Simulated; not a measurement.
# PtC (model cell, started as rocksalt type), mode at q = (0, 0.25, 0.25) of 512.0i cm⁻¹, pattern of space group no. 92: energy from the parent against largest atomic shift, fitted and tested on a withheld row

System: PtC (model cell, started as rocksalt type), mode at q = (0, 0.25, 0.25) of 512.0i cm⁻¹, pattern of space group no. 92, 4 Pt and 4 C in the cell. Cell as run: a = 3.123, b = 3.123, c = 8.833 Å, angles 90.0, 90.0, 90.0°, 8 atoms. From the study “What PtC (model cell, started as rocksalt type) distorts into”.

Method: DFT PBEsol, scalar-relativistic, plane waves, PAW. Settings shared by all rows: cutoff 420 eV, Methfessel-Paxton occupations, smearing width 0.2 eV. Each path keeps the symmetry of its pattern, so a lower phase may lie along a pattern not tried. Spin-orbit coupling is left out, which can matter for the heavy elements here. The starting cell was built on a prototype and not taken from a measurement, so the phase need not exist.

Computed values, one withheld:

```tsv
largest atomic shift (Å)	energy from the parent (meV/atom)
0	0.00
0.04	-5.17
0.08	-18.21
0.14	?
0.22	-48.47
0.32	18.54
```

What energy from the parent should the row at largest atomic shift = 0.14 Å hold? Fit a suitable law to the other rows.

**Law.** Measured from the parent, where it is zero, the energy is expanded in even powers of the amplitude, as for a mode whose two signs are alike. In symbols, E = c2 u² + c4 u⁴ + c6 u⁶, with energy from the parent in meV/atom.

**Fit.** Least squares on 4 rows gives c2 = -3207.53, c4 = 56774.8 and c6 = -231281.

```tsv
largest atomic shift (Å)	computed	fit	computed − fit
0.04	-5.17	-4.988	-0.182
0.08	-18.21	-18.263	0.053
0.22	-48.47	-48.469	-0.001
0.32	18.54	18.540	0.000
```

The quadratic term is negative, so the parent is unstable along this mode; the fit's minimum lies at u = 0.191 Å, 52.7 meV/atom down.

**Prediction.** At largest atomic shift = 0.14 Å the law predicts -42.798 meV/atom. The computed value is -40.02 meV/atom, 2.778 above the prediction (6.5 % of it). The row lies between fitted rows, so this is an interpolation.

So the prediction fails: the law follows the fitted rows but not this one.

Wall times in the study that this comes from, which may hold more runs than are used here (PBEsol, PtC, cutoff 420 eV), all on 4 threads of Arm Neoverse V2, shared host:

| run | atoms | k-mesh | q-mesh | runs | wall time |
| --- | --- | --- | --- | --- | --- |
| SCF | 2 | 8×8×8 to 16×16×16 | – | 23 | 0.35 to 3.6 s each |
| cell relaxation | 2 | 8×8×8 to 18×18×18 | – | 9 | 1.4 s to 1.9 min each |
| DFPT phonons | 2 | 14×14×14 to 18×18×18 | various | 5 | 6.6 s to 4.3 min each |
| SCF | 8 | 10×10×4 | – | 13 | 2.8 to 6.1 s each |
| cell relaxation | 8 | 10×10×4 | – | 2 | 24 to 58 s each |
| DFPT phonons | 8 | 10×10×4 | – | 1 | 3.1 min |

[Logs are printed without paths, hosts, clocks, repeated set-up lines and the standing remarks that a program may print on its own settings, such as how far it seeks lower states.]

[Hosts, paths, dates, database ids (printed as entryN), source tags and the programs' standing remarks are cut or masked in the printed files.]
